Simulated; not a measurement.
System: GeS (puckered layers in the stacking of the orthorhombic crystal).

The cell holds 8 atoms: 4 Ge and 4 S. Its edges and angles: a = 4.325 Å, b = 3.682 Å, c = 39.000 Å, α = 90.0°, β = 90.0°, γ = 90.0°. Regions: layer 1, 4 atoms (2 Ge and 2 S); layer 2, 4 atoms (2 Ge and 2 S). Vacuum lies along c.

```xyz
8
Lattice="4.3248 0.0000 0.0000 0.0000 3.6816 0.0000 0.0000 0.0000 39.0000" Properties=species:S:1:pos:R:3
Ge    0.5249    0.9204   15.5404
Ge    2.7042    2.7612   18.1521
S     2.1555    2.7612   15.7692
S     4.3304    0.9204   17.9024
Ge    3.7999    2.7612   23.4596
Ge    1.6206    0.9204   20.8479
S     2.1693    0.9204   23.2308
S    -0.0056    2.7612   21.0976
```

The structure was relaxed with PBE-D3(BJ). The runs that relaxed it are not among those shown. PAW set soft_2, made with PBE.

Gaps computed with an electronic-structure code without a self-energy: PBE 1.52 eV and PBE+SOC 1.52 eV.

**Question.** What gap should G0W0 on PBE give (6×6×1 mesh, 1203 empty bands, screening to 90 eV, default PAW files)?

About 2.24 eV: on its mesh the run moves the gap from 1.52 eV by +0.72 eV. A band edge moves to another state on the way. Bands and cutoff are finite, so the gap is not at the basis limit. The miss can reach some tenths of an eV and take either sign; the mesh is an error of its own. The mesh in the plane is coarse for a sheet; gap and any exciton binding can still move on denser ones. The many-body steps are scalar-relativistic: spin-orbit coupling is not in them.

What the underlying runs cost (GeS, 8 atoms, cutoff 420 eV), all on 1 × NVIDIA H100 80GB HBM3 (shared by up to 6 runs) with 3 threads of AMD EPYC 7R13 (Zen 3), shared host:

| run | level | k-mesh | empty bands | screening cutoff | frequencies | wall time |
| --- | --- | --- | --- | --- | --- | --- |
| SCF and bands | PBE | 4×6×1 | – | – | – | 8.1 s |
| G0W0 | PBE | 6×6×1 | 1203 | 90 eV | contour deformation | 3.1 min |
| SCF and bands | PBE, spin-orbit | 4×6×1 | – | – | – | 9.4 s |

[Paths, hosts, dates, memory and timing lines, banners, echoed tables and standing remarks are left out of the program output.]

[Logs are printed without paths, hosts, clocks, repeated set-up lines and the standing remarks that a program may print on its own settings, such as how far it seeks lower states.]

[Runs of the session that timed out or met a known fault of the program may be left out.]

[Cells called generated may have been cut or substituted from an entry of the Crystallography Open Database or the Materials Project.]

[Hosts, paths, dates, database ids (printed as entryN), source tags and the programs' standing remarks are cut or masked in the printed files.]
